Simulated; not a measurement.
### How settings change the result for twisted Ti2CO2 MXene bilayer, 38.21° (70 atoms)

The cell holds 70 atoms: 14 C, 28 Ti and 28 O. Cell: a = 8.017 Å, b = 8.017 Å, c = 25.590 Å, α = 90.0°, β = 90.0°, γ = 120.0°. It derives from Ti2CO2 (Ti2CO2 MXene). Ti2CO2 MXene (a = 3.03 A) under Ti2CO2 MXene (a = 3.03 A), bilayer, commensurate cell of 7 unit cells a layer, twist 38.21 deg; facing atoms 2.71 A apart; 14 A of vacuum; flat layers, displaced by a Gaussian of 0.01 A. Regions: layer 1, 35 atoms (7 C, 14 Ti and 14 O); layer 2, 35 atoms (7 C, 14 Ti and 14 O). Vacuum lies along c.

| Property | Result |
| --- | --- |
| method | Kohn-Sham DFT, PBE+D3(BJ), PAW (set soft_2), plane waves |
| program | unnamed code |
| settings of one run | cutoff 420 eV, 3×3×1 k-mesh, Fermi-Dirac occupations, smearing width 0.025 eV, threads 4, repeats 1×1×1 |
| cost | 4 runs, 4.2 min in all on 4 threads of Intel Xeon Platinum 8559C (Emerald Rapids), shared host (the runs of this entry) |
| notes | This run has no spin polarisation, although Ti can carry a moment. The program’s warnings: slots ram shed and xc potential rough in thin density. The potential stands 5.54 eV above the Fermi level over the upper face and 5.59 eV under the lower one, a reading of the work function, with no dipole correction. The Fermi level falls in a spacing of 0.28 eV between levels, so it is uncertain by that much. The geometry was built by rule, was displaced at random and isn’t relaxed at this level: its force components are 0.19 eV/Å r.m.s. The main run has no spin polarisation, so moments on Ti can’t form in it, and no Hubbard term. |
| free energy per atom | -1278.3364 eV/atom |
| r.m.s. force component | 0.1921 eV/Å |
| spacing of highest filled and lowest empty level | 0.2813 eV |
| potential in mid-vacuum, over the Fermi level | 5.566 eV |
| wall time of the 4 DFT runs | 4.2 min |

No finished run tests a higher cutoff or a denser k-mesh on its own, so convergence there is open. Of the numerical variants, cutoff 350 eV (2.6 %), Γ point alone (84 %) and cutoff 200 eV (340 %) lie over 1 %. The highest filled and lowest empty levels differ by 0.281 eV (on the run's k-points); a semilocal functional tends to put such gaps too low.

[Hosts, paths, dates, database ids (printed as entryN), source tags and the programs' standing remarks are cut or masked in the printed files.]
